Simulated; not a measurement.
# A hypothetical structure for Cu2Ni

This structure for Cu2Ni is made up. Its elements were placed in a known structure type with a cell scaled to their sizes. What cell does the guess relax to, and how far off was it?

Calculated with an electronic-structure code; DFT, PBEsol, plane-wave PAW, files of the set soft_1, scalar-relativistic, ferromagnetic start, cell and ions relaxed at zero pressure; PAW set soft_1.

### 1. The starting structure

The structure is monoclinic, space group Cm (No. 8). Conventional cell: a = 8.764 Å, b = 2.585 Å, c = 5.731 Å, α = 90.00°, β = 102.34°, γ = 90.00°. Cu has 8 Cu at 2.36 to 2.58 Å and 4 Ni at 2.52 to 2.55 Å nearest. Nearest to Cu lie 4 Ni at 2.29 to 2.55 Å and 6 Cu at 2.41 to 2.51 Å. Nearest to Cu lie 5 Ni at 2.31 to 2.50 Å and 7 Cu at 2.45 to 2.59 Å. Nearest to Cu lie 3 Ni at 2.36 to 2.40 Å and 9 Cu at 2.36 to 2.59 Å. Nearest to Ni lie 8 Cu at 2.29 to 2.55 Å and 2 Ni at 2.44 Å. Nearest to Ni lie 8 Cu at 2.31 to 2.55 Å and 4 Ni at 2.44 to 2.58 Å. Farther neighbours are not listed.

### 2. Relaxing cell and atoms

The guess takes its coordinates from another compound and its volume from a rule, so the cell and any free coordinates are relaxed together.

Contents of input.yaml:

```yaml
crystal:
  lattice:
    - [4.382, -1.2925, 0.0]
    - [4.382, 1.2925, 0.0]
    - [-1.224785998, 0.0, 5.59859449]
  atoms:
    - { symbol: Cu, position: [0.7172, 0.7172, 0.9434], spin: 0.6 }
    - { symbol: Cu, position: [0.3472, 0.3472, 0.6663], spin: 0.6 }
    - { symbol: Cu, position: [0.6656, 0.6656, 0.3462], spin: 0.6 }
    - { symbol: Cu, position: [0.9918, 0.9918, 0.9963], spin: 0.6 }
    - { symbol: Ni, position: [0.0508, 0.0508, 0.6058], spin: 1.0 }
    - { symbol: Ni, position: [0.3958, 0.3958, 0.2777], spin: 1.0 }
magnetization:
  spin_polarized: true
kpoints:
  mp_grid: { grid: [11, 11, 5] }
scf:
  occupations: { method: fermi_dirac, width: 0.05 }
hamiltonian:
  xc: pbesol
  pseudopotentials: { kind: paw, paw: { folder: soft_1 }, xc_functional: pbe }
relax:
  f_tol: 0.015
  max_steps: 70
  cell: {}
output:
  forces: true
  stress: true
```

The run is started by

```bash
$ dft run input.yaml --threads 4 --pin off --max-ram 10240MiB --backend cpu --events-out ev --progress --plain --runs-dir out
```

Numbers of over 12 decimals in the logs are rounded to 6 here.

The program printed:

```text
Engine: dft, aarch64-unknown-linux-gnu
Pseudopotentials: kind: paw
Pseudopotential: Cu, paw, valence charge 19, recommended cutoff 420 eV (normal), soft_1/Cu.paw
Pseudopotential: Ni, paw, valence charge 18, recommended cutoff 420 eV (normal), soft_1/Ni.paw
Functional definition: PBEsol
  exchange = pbesol_x
  correlation = pbesol_c
Crystal: 6 atoms, lattice volume = 63.418 Å³
Basis set: ecut = 420 eV, 1239 PW (Γ), exchange–correlation on 64×64×80 points (8 copies of the dense FFT grid, shifted against one another)
Bands: 70, of which v1, the nominal top of the filled ones, is band 56 counted from 1 (55 counted from 0)
Symmetry: 2 space group operations
Space group: Cm (ITA 8), of the structure as read, at distance tolerance 4.0e-5 Å
Magnetic group: BNS 8.32 (UNI 39), of the structure as read, at distance tolerance 4.0e-5 Å
k-points: 168 of 605 (time reversal used)
Non-local potential: Cu, projectors of the file, l = 0: 3, l = 1: 2, l = 2: 3, l = 3: 1
Non-local potential: Ni, projectors of the file, l = 0: 3, l = 1: 2, l = 2: 3, l = 3: 1
PAW form: soft (Blöchl's): semilocal exchange-correlation on the pseudo side does not see the compensation charge
PAW frozen core: Cu, regenerated for the run's functional, and the local potential with it (the file was generated under x = pbe(κ = 0.804, μ = 0.219515), c = pbe(β = 0.066725))
PAW frozen core: Ni, regenerated for the run's functional, and the local potential with it (the file was generated under x = pbe(κ = 0.804, μ = 0.219515), c = pbe(β = 0.066725))
PAW one-centre angular grid: Cu, 590 points (default); XC on 64 Gauss nodes
PAW one-centre angular grid: Ni, 590 points (default); XC on 64 Gauss nodes
Initial density: superposition of atomic densities (chi_scale 0.1, normalization cell)
Starting moments: Σ|m| = 4.4 μB on 6 of 6 sites
Initial wavefunctions: pseudopotential atomic-orbital guess
Functional: x = pbesol(κ = 0.804, μ = 0.123457), c = pbesol(β = 0.046)
SCF iter   1: F=—  HF=-37966.371546 eV  |F-HF|=—  |Δ(HF+E_count)|=         —  Δρ=1.81e-1 (↑1.80e-1 ↓1.81e-1)  dr2=5.80e1  dr2_m=5.98e-1  M=1.687 μB ∫|m|=1.735 μB  β_m=0.30  ethr=3.10e-3  ⟨swp⟩=4.9  Hψ=72467  notcnv=0  defer=379
Mixer restart at iter 1: flushing history
preconditioner: auto → Kerker (q_TF=auto, 3.000 Å⁻¹)  [metal: Δε(μ)=0.001 eV  Ē_g=10.377 eV  σ=0.050 eV  W_gap=0.01  n_scr=30 (ndim 8)  ℏωp=37.3 eV  f_vac=0.000  D(μ)=9.51/eV (n_scr^D=150)]
spin=Collinear: Kerker preconditioning applied to the charge; magnetization (m = ρ↑ − ρ↓) channel mixes plain (no charge-response kernel on spin).
SCF iter   2: F=—  HF=-37964.565458 eV  |F-HF|=—  |Δ(HF+E_count)|=    1.81e0  Δρ=4.11e-2 (↑4.11e-2 ↓3.03e-2)  dr2=2.20e0  dr2_m=3.54e-1  M=1.402 μB ∫|m|=1.574 μB  β_m=0.31  ethr=3.10e-3  ⟨swp⟩=3.2  Hψ=50954  notcnv=0  defer=1910
SCF iter   3: F=—  HF=-37963.920835 eV  |F-HF|=—  |Δ(HF+E_count)|=   6.45e-1  Δρ=5.03e-2 (↑4.12e-2 ↓5.03e-2)  dr2=5.51e0  dr2_m=3.47e-1  M=1.118 μB ∫|m|=1.289 μB  β_m=0.43  ethr=1.96e-3  ⟨swp⟩=2.0  Hψ=36656  notcnv=0  defer=2111
SCF iter   4: F=—  HF=-37964.375835 eV  |F-HF|=—  |Δ(HF+E_count)|=   4.55e-1  Δρ=2.46e-2 (↑2.46e-2 ↓2.11e-2)  dr2=9.87e-1  dr2_m=1.70e-1  M=0.679 μB ∫|m|=0.872 μB  β_m=0.46  ethr=1.96e-3  ⟨swp⟩=2.9  Hψ=37625  notcnv=0  defer=2110
SCF iter   5: F=—  HF=-37964.388624 eV  |F-HF|=—  |Δ(HF+E_count)|=   1.28e-2  Δρ=2.66e-2 (↑1.60e-2 ↓2.66e-2)  dr2=9.27e-1  dr2_m=1.28e-1  M=0.557 μB ∫|m|=0.745 μB  β_m=0.62  ethr=8.81e-4  ⟨swp⟩=2.2  Hψ=36625  notcnv=0  defer=2191
SCF iter   6: F=—  HF=-37964.603903 eV  |F-HF|=—  |Δ(HF+E_count)|=   2.15e-1  Δρ=2.93e-2 (↑2.41e-2 ↓2.93e-2)  dr2=1.12e0  dr2_m=4.86e-2  M=0.440 μB ∫|m|=0.574 μB  β_m=0.49  ethr=8.28e-4  ⟨swp⟩=2.1  Hψ=36314  notcnv=0  defer=2191
SCF iter   7: F=—  HF=-37964.451384 eV  |F-HF|=—  |Δ(HF+E_count)|=         —  Δρ=2.65e-2 (↑2.65e-2 ↓9.02e-3)  dr2=1.72e-1  dr2_m=1.71e-1  M=0.100 μB ∫|m|=0.161 μB  β_m=0.49  ethr=8.28e-4  ⟨swp⟩=2.0  Hψ=38522  notcnv=0  defer=2201
Mixer restart at iter 7: flushing history
SCF iter   8: F=—  HF=-37964.452998 eV  |F-HF|=—  |Δ(HF+E_count)|=   1.61e-3  Δρ=1.35e-2 (↑1.05e-2 ↓1.35e-2)  dr2=2.74e-2  dr2_m=6.96e-2  M=0.066 μB ∫|m|=0.110 μB  β_m=0.65  ethr=1.54e-4  ⟨swp⟩=2.8  Hψ=39000  notcnv=0  defer=2199
SCF iter   9: F=—  HF=-37964.464576 eV  |F-HF|=—  |Δ(HF+E_count)|=   1.16e-2  Δρ=1.27e-2 (↑1.27e-2 ↓3.99e-3)  dr2=9.44e-2  dr2_m=1.99e-2  M=0.035 μB ∫|m|=0.063 μB  β_m=0.72  ethr=2.44e-5  ⟨swp⟩=2.3  Hψ=48569  notcnv=0  defer=2190
SCF iter  10: F=—  HF=-37964.453809 eV  |F-HF|=—  |Δ(HF+E_count)|=   1.08e-2  Δρ=5.91e-3 (↑5.30e-3 ↓5.91e-3)  dr2=5.29e-2  dr2_m=1.61e-4  M=0.005 μB ∫|m|=0.013 μB  β_m=0.71  ethr=2.44e-5  ⟨swp⟩=2.0  Hψ=43952  notcnv=0  defer=2190
SCF iter  11: F=—  HF=-37964.453281 eV  |F-HF|=—  |Δ(HF+E_count)|=   5.29e-4  Δρ=4.92e-3 (↑4.47e-3 ↓4.92e-3)  dr2=3.72e-2  dr2_m=3.85e-5  M=0.004 μB ∫|m|=0.008 μB  β_m=0.54  ethr=2.44e-5  ⟨swp⟩=2.0  Hψ=46691  notcnv=0  defer=2196
SCF iter  12: F=—  HF=-37964.448604 eV  |F-HF|=—  |Δ(HF+E_count)|=   4.68e-3  Δρ=1.66e-3 (↑1.08e-3 ↓1.66e-3)  dr2=3.65e-3  dr2_m=6.07e-5  M=0.003 μB ∫|m|=0.006 μB  β_m=0.58  ethr=2.44e-5  ⟨swp⟩=2.1  Hψ=31421  notcnv=0  defer=2195
SCF iter  13: F=—  HF=-37964.448544 eV  |F-HF|=—  |Δ(HF+E_count)|=   6.02e-5  Δρ=7.83e-4 (↑5.69e-4 ↓7.83e-4)  dr2=1.10e-3  dr2_m=3.20e-5  M=0.002 μB ∫|m|=0.004 μB  β_m=0.54  ethr=3.26e-6  ⟨swp⟩=2.0  Hψ=31665  notcnv=0  defer=2196
SCF iter  14: F=—  HF=-37964.448461 eV  |F-HF|=—  |Δ(HF+E_count)|=   8.29e-5  Δρ=6.91e-5 (↑6.91e-5 ↓6.04e-5)  dr2=9.58e-6  dr2_m=8.78e-7  M=0.000 μB ∫|m|=0.002 μB  β_m=0.77  ethr=9.81e-7  ⟨swp⟩=2.5  Hψ=35169  notcnv=0  defer=2196
SCF iter  15: F=—  HF=-37964.448466 eV  |F-HF|=—  |Δ(HF+E_count)|=   5.21e-6  Δρ=8.37e-5 (↑8.37e-5 ↓7.99e-5)  dr2=9.55e-6  dr2_m=2.56e-7  M=0.000 μB ∫|m|=0.001 μB  β_m=0.71  ethr=8.56e-9  ⟨swp⟩=2.0  Hψ=35179  notcnv=0  defer=2196
SCF iter  16: F=—  HF=-37964.448467 eV  |F-HF|=—  |Δ(HF+E_count)|=   3.20e-7  Δρ=7.07e-5 (↑6.90e-5 ↓7.07e-5)  dr2=8.63e-6  dr2_m=1.02e-7  M=0.000 μB ∫|m|=0.000 μB  β_m=0.58  ethr=8.53e-9  ⟨swp⟩=2.0  Hψ=41120  notcnv=0  defer=2196
SCF iter  17: F=—  HF=-37964.448466 eV  |F-HF|=—  |Δ(HF+E_count)|=   1.06e-6  Δρ=3.14e-5 (↑2.63e-5 ↓3.14e-5)  dr2=1.37e-6  dr2_m=1.29e-8  M=0.000 μB ∫|m|=0.000 μB  β_m=0.79  ethr=7.70e-9  ⟨swp⟩=1.6  Hψ=28574  notcnv=0  defer=2196
SCF iter  18: F=—  HF=-37964.448466 eV  |F-HF|=—  |Δ(HF+E_count)|=   8.83e-9  Δρ=2.53e-5 (↑2.40e-5 ↓2.53e-5)  dr2=1.02e-6  dr2_m=8.79e-10  M=0.000 μB ∫|m|=0.000 μB  β_m=0.55  ethr=1.22e-9  ⟨swp⟩=2.4  Hψ=32735  notcnv=0  defer=2196
[...]
relax step   6: F+E_penalty+E_count = -37964.98507068 eV  Δ(F+E_penalty+E_count) = -2.673e-5 eV  max|allowed force component| = 1.110e-3 eV/Å  Δτ_max = 0.0016 Å  P = +0.002 GPa  Ω = 65.657 Å³  energy of the carried Pulay correction = -1.585e-3 eV  (13 SCF iters, dr2 threshold 9.43e-9 eV, accepted)
[...]
relax step   7: F+E_penalty+E_count = -37964.98773662 eV  Δ(F+E_penalty+E_count) = -2.666e-3 eV  max|allowed force component| = 1.199e-3 eV/Å  Δτ_max = 0.0000 Å  P = +0.073 GPa  Ω = 65.657 Å³  stress off target by 2.14e-1 GPa  SCF on the basis re-selected at this cell (its energy is not comparable with the rows above)  (17 SCF iters)
[...]
relax step   8: F+E_penalty+E_count = -37964.98775540 eV  Δ(F+E_penalty+E_count) = -1.878e-5 eV  max|allowed force component| = 4.351e-4 eV/Å  Δτ_max = 0.0004 Å  P = +0.004 GPa  Ω = 65.682 Å³  energy of the carried Pulay correction = -1.464e-5 eV  (9 SCF iters, dr2 threshold 1.14e-7 eV, accepted)
iter 1 solved again at ethr=6.67e-9 eV; its pass at ethr=3.10e-3 eV (dr2=7.47e-6 eV) is discarded
SCF iter   1: F=—  HF=-37964.987724 eV  |F-HF|=—  |Δ(HF+E_count)|=         —  Δρ=2.55e-4 (↑2.55e-4 ↓2.55e-4)  dr2=3.53e-6  dr2_m=2.78e-12  M=0.000 μB ∫|m|=0.000 μB  β_m=0.65  ethr=6.67e-9  ⟨swp⟩=3.7  Hψ=145104  notcnv=0
preconditioner: auto → Kerker (q_TF=auto, 2.578 Å⁻¹)  [metal: Δε(μ)=0.007 eV  Ē_g=11.153 eV  σ=0.050 eV  W_gap=0.04  n_scr=12 (ndim 8)  ℏωp=36.7 eV  f_vac=0.000  D(μ)=2.87/eV (n_scr^D=22)]
spin=Collinear: Kerker preconditioning applied to the charge; magnetization (m = ρ↑ − ρ↓) channel mixes plain (no charge-response kernel on spin).
SCF iter   2: F=—  HF=-37964.987765 eV  |F-HF|=—  |Δ(HF+E_count)|=   4.08e-5  Δρ=9.20e-5 (↑9.20e-5 ↓9.20e-5)  dr2=5.21e-7  dr2_m=4.93e-13  M=0.000 μB ∫|m|=0.000 μB  β_m=0.65  ethr=3.15e-9  ⟨swp⟩=1.0  Hψ=23520  notcnv=0
SCF iter   3: F=—  HF=-37964.987771 eV  |F-HF|=—  |Δ(HF+E_count)|=   6.13e-6  Δρ=2.30e-5 (↑2.30e-5 ↓2.30e-5)  dr2=8.53e-7  dr2_m=4.88e-14  M=0.000 μB ∫|m|=0.000 μB  β_m=0.43  ethr=4.65e-10  ⟨swp⟩=2.0  Hψ=36341  notcnv=0
SCF iter   4: F=—  HF=-37964.987771 eV  |F-HF|=—  |Δ(HF+E_count)|=   1.21e-7  Δρ=2.82e-7 (↑2.69e-7 ↓2.82e-7)  dr2=1.32e-10  dr2_m=8.62e-14  M=0.000 μB ∫|m|=0.000 μB  β_m=0.46  ethr=4.65e-10  ⟨swp⟩=2.0  Hψ=31759  notcnv=0
SCF iter   5: F=—  HF=-37964.987771 eV  |F-HF|=—  |Δ(HF+E_count)|=   2.60e-8  Δρ=1.74e-7 (↑1.74e-7 ↓1.66e-7)  dr2=4.11e-11  dr2_m=4.06e-14  M=0.000 μB ∫|m|=0.000 μB  β_m=0.50  ethr=1.00e-12  ⟨swp⟩=2.0  Hψ=42145  notcnv=0
SCF iter   6: F=—  HF=-37964.987771 eV  |F-HF|=—  |Δ(HF+E_count)|=  7.28e-12  Δρ=1.37e-7 (↑1.37e-7 ↓1.37e-7)  dr2=3.48e-11  dr2_m=1.02e-14  M=0.000 μB ∫|m|=0.000 μB  β_m=0.60  ethr=1.00e-12  ⟨swp⟩=1.0  Hψ=23520  notcnv=0
SCF iter   7: F=—  HF=-37964.987771 eV  |F-HF|=—  |Δ(HF+E_count)|=  1.46e-11  Δρ=1.17e-7 (↑1.15e-7 ↓1.17e-7)  dr2=3.09e-11  dr2_m=5.63e-15  M=0.000 μB ∫|m|=0.000 μB  β_m=0.55  ethr=1.00e-12  ⟨swp⟩=1.0  Hψ=23520  notcnv=0
SCF iter   8: F=—  HF=-37964.987771 eV  |F-HF|=—  |Δ(HF+E_count)|=  7.28e-12  Δρ=1.96e-7 (↑1.94e-7 ↓1.96e-7)  dr2=9.95e-11  dr2_m=1.17e-15  M=0.000 μB ∫|m|=0.000 μB  β_m=0.62  ethr=1.00e-12  ⟨swp⟩=1.0  Hψ=23520  notcnv=0
SCF iter   9: F=—  HF=-37964.987771 eV  |F-HF|=—  |Δ(HF+E_count)|=    0.00e0  Δρ=1.79e-7 (↑1.78e-7 ↓1.79e-7)  dr2=7.96e-11  dr2_m=4.20e-16  M=0.000 μB ∫|m|=0.000 μB  β_m=0.56  ethr=1.00e-12  ⟨swp⟩=1.0  Hψ=23520  notcnv=0
SCF iter  10: F=-37964.987771 eV  HF=-37964.987771 eV  |F-HF|=3.64e-11  |Δ(HF+E_count)|=    0.00e0  Δρ=1.34e-7 (↑1.33e-7 ↓1.34e-7)  dr2=4.46e-11  dr2_m=1.96e-16  M=0.000 μB ∫|m|=0.000 μB  ethr=1.00e-12  ⟨swp⟩=1.2  Hψ=48788  notcnv=0
the starting moments were not kept: the SCF closed with an absolute magnetisation of 3.1e-8 μB, where they sum to 4.4 μB in size (6 sites). That is at most 0.1 of that sum. Measured as dr2_m measures the in/out step, that magnetisation stands 9.9e-16 eV from none, at or under the dr2_threshold of 6.0e-11 eV: it is no larger than a step whose dr2_m would equal this threshold.
SCF 9 converged in 10 iterations: F = -37964.987771 eV  dr2 = 4.46e-11
relax step   9: F+E_penalty+E_count = -37964.98777108 eV  Δ(F+E_penalty+E_count) = -1.568e-5 eV  max|allowed force component| = 4.359e-4 eV/Å  Δτ_max = 0.0000 Å  P = +0.003 GPa  Ω = 65.682 Å³  stress off target by 1.32e-2 GPa  SCF on the basis re-selected at this cell (its energy is not comparable with the rows above)  (10 SCF iters)
basis re-selected at this cell: Δ(F+E_penalty+E_count) = -1.568e-5 eV, ΔP = -0.001 GPa vs the last step (what re-selecting the basis moved, of the pressure what is left beyond the Pulay correction that the steps carried, after the strain that the cell walked since its last selection, with what the two solves' SCF thresholds leave and, on support functions, any second-order correction that the steps lacked; it is no m [...]
SCF converged after 10 iterations
Magnetization: 0.0000 μB (56.0000 up, 56.0000 down)
Absolute magnetization: 0.0000 μB (∫|ρ↑−ρ↓|, with the PAW one-centre terms)
Spin contamination: 0.0000 ħ² per cell (⟨S²⟩ above its minimum at these occupations)
Per-site moments (μB) at R_I (Å): [(-9.87804429635325e-12, 1.025418), (-6.733207874411728e-10, 1.019113), (-5.352990720586911e-10, 1.019113), (-6.228687117675193e-10, 1.024730), (1.3421887878624639e-8, 1.006349), (1.067758828427217e-8, 1.006349)]
Free energy (F): -37964.987771 eV
Harris-Foulkes:  -37964.987771 eV  (|F-HF|=3.64e-11)
Internal energy: -37964.962819 eV  (E = F + TS)
E sigma→0 (E₀):  -37964.975295 eV
Entropy (-TS):   -0.024952 eV (-4.159 meV/atom)
Fermi energy:    17.576442 eV
--- Per-component energies (eV) ---
  E_band       = -1945.409346
  E_kinetic    = 1735.034046
  E_local      = -22966.872740  (includes V_loc(G=0)·N_el)
  E_nonlocal   = 3330.018095
  E_hartree    = 10376.993321
  E_xc         = -501.693802
  E_vxc        = -650.308432  (∫ρ·V_xc dr)
  E_paw        = -10355.689075  (= ΣΔE_a)
  E_vpaw       = -4147.272430  (= ΣTr[D̂ρ^β])
  E_aug_tail   = 0.005781  (compensation charges beyond the density's cutoff)
  E_ewald      = -19583.977835
  E_core_change = 1.219389  (= ΣΔE_core)
  E_smearing   = -0.024952  (= −TS)
  E_closure    = 0.000000  (closes the sum)
  Σ components = -37964.987771   (vs F -37964.987771, Δ=0.00e0)
--- Forces (eV/Å), atoms counted from 1 ---
  atom   1  Cu    -0.00015561     0.00000000    -0.00012255
  atom   2  Cu     0.00010960    -0.00000000     0.00005431
  atom   3  Cu    -0.00006413    -0.00000000    -0.00012608
  atom   4  Cu     0.00007210    -0.00000000     0.00025632
  atom   5  Ni    -0.00039801     0.00000000    -0.00031923
  atom   6  Ni     0.00043581     0.00000000     0.00025681
  max |Σ_I F_I| component: 4.08e-7 eV/Å
--- Stress (GPa, compression-positive) ---
        0.009358      -0.000000      -0.006663
       -0.000000      -0.001053       0.000000
       -0.006663       0.000000       0.001712
  P = ⅓ Tr σ = 0.0033 GPa (0.033 kbar)
--- Relaxed structure (7 steps of the walk, 7 accepted, 2 SCFs on fresh bases) ---
  F+E_penalty+E_count = -37964.98777108 eV   max|allowed force component| = 4.359e-4 eV/Å   (the final SCF, on the basis selected at the relaxed cell)
  cell:  # Å, volume = 65.6817 Å³
    - [4.624641, -1.242931, -0.136570]
    - [4.624641, 1.242931, -0.136570]
    - [-1.467092, -3.509700863262281e-17, 5.756657]
  atoms:
    - { symbol: Cu, position: [0.722129, 0.722129, 0.944651] }
    - { symbol: Cu, position: [0.333789, 0.333789, 0.666226] }
    - { symbol: Cu, position: [0.668018, 0.668018, 0.335168] }
    - { symbol: Cu, position: [0.999622, 0.999622, 1.000873] }
    - { symbol: Ni, position: [0.053549, 0.053549, 0.607500] }
    - { symbol: Ni, position: [0.391293, 0.391293, 0.281281] }
```

The job ended after 8.4 min (4 threads of Arm Neoverse V2, shared host; peak memory 1.2 GiB; 33 min of CPU time).

Step by step:

| step | energy less that of the first step (eV) | largest force component (eV/Å) | pressure (GPa) | volume (Å³) |
| --- | --- | --- | --- | --- |
| 1 | 0.0000 | 1.7800 | 10.93 | 63.42 |
| 2 | -0.2906 | 1.1477 | 5.67 | 64.41 |
| 3 | -0.5102 | 0.1613 | 3.92 | 64.41 |
| 4 | -0.5314 | 0.0234 | -1.94 | 66.35 |
| 5 | -0.5366 | 0.0074 | 0.01 | 65.66 |
| 6 | -0.5366 | 0.0011 | 0.00 | 65.66 |
| 7* | -0.5393 | 0.0012 | 0.07 | 65.66 |
| 8 | -0.5393 | 0.0004 | 0.00 | 65.68 |
| 9* | -0.5393 | 0.0004 | 0.00 | 65.68 |

Relaxation steps marked * repeat the geometry before them on a plane-wave basis chosen anew for their cell, so energy and pressure can jump there.

Forces are held to the 2 operations that the run works with; a distortion that breaks them can't arise in this run.

| cell as run | before | after | change |
| --- | --- | --- | --- |
| a (Å) | 4.569 | 4.791 | +4.9 % |
| b (Å) | 4.569 | 4.791 | +4.9 % |
| c (Å) | 5.731 | 5.941 | +3.7 % |
| α (°) | 101.83 | 105.43 | +3.5 % |
| β (°) | 101.83 | 105.43 | +3.5 % |
| γ (°) | 32.87 | 30.07 | -8.5 % |
| volume (Å³/atom) | 10.57 | 10.95 | +3.6 % |

The atoms that moved most (Å, as changes of fractional coordinates times the final cell):

| atom | dx | dy | dz | length |
| --- | --- | --- | --- | --- |
| Cu2 | -0.124 | 0.000 | 0.003 | 0.124 |
| Cu3 | 0.039 | 0.000 | -0.064 | 0.075 |
| Cu4 | 0.066 | 0.000 | 0.024 | 0.070 |
| Ni6 | -0.047 | 0.000 | 0.022 | 0.052 |
| Cu1 | 0.044 | 0.000 | 0.006 | 0.044 |
| Ni5 | 0.023 | 0.000 | 0.009 | 0.025 |

The relaxed structure:

```
Cu Ni
1.0
     4.62464   -1.24293   -0.13657
     4.62464    1.24293   -0.13657
    -1.46709    0.00000    5.75666
Cu Ni
4 2
Direct
  0.72213 0.72213 0.94465
  0.33379 0.33379 0.66623
  0.66802 0.66802 0.33517
  0.99962 0.99962 0.00087
  0.05355 0.05355 0.60750
  0.39129 0.39129 0.28128
```

This step gave:

```
free energy             : -37964.9878 eV
energy at zero smearing : -37964.9753 eV
smearing term TS        : 0.02495 eV
Fermi energy            : 17.58 eV
electrons               : 112
symmetry operations     : 2
pressure                : 0.003339 GPa
```

The shortest distance of each pair, which need not be the same contact before and after:

| pair | guess (Å) | relaxed (Å) |
| --- | --- | --- |
| Ni–Ni | 2.441 | 2.440 |
| Cu–Cu | 2.360 | 2.471 |
| Cu–Ni | 2.289 | 2.487 |

The relaxation ends with a largest force component of 4.4e-4 eV/Å and a pressure of 0.00 GPa. No moment survives the cycle: this start ends non-magnetic.

### 3. Outcome

```json
{
  "space group, relaxed": "Cm",
  "conventional cell": "a = 9.253, b = 2.486, c = 5.941 Å; α = 90.0°, β = 106.0°, γ = 90.0°",
  "volume per atom": "10.95 Å³ (guess 10.57)",
  "total moment": "0.00 μB in the cell of 6 atoms"
}
```

What this shows: Cu2Ni relaxes to Cm with a = 9.253, b = 2.486 and c = 5.941 Å. The guessed volume was 3 % too small. The space group Cm was held in the relaxation, so the end point is a stationary structure within it and may be a saddle against distortions or other arrangements. The moments died out from this one start and weren't seeded again at the relaxed cell. Mesh and cutoff weren't tested. No dispersion term is used, so weakly bound directions may come out too long. Nothing here tests whether the compound is stable against decomposition.

[Logs are printed without paths, hosts, clocks, repeated set-up lines and the standing remarks that a program may print on its own settings, such as how far it seeks lower states.]

[Hosts, paths, dates, database ids (printed as entryN), source tags and the programs' standing remarks are cut or masked in the printed files.]
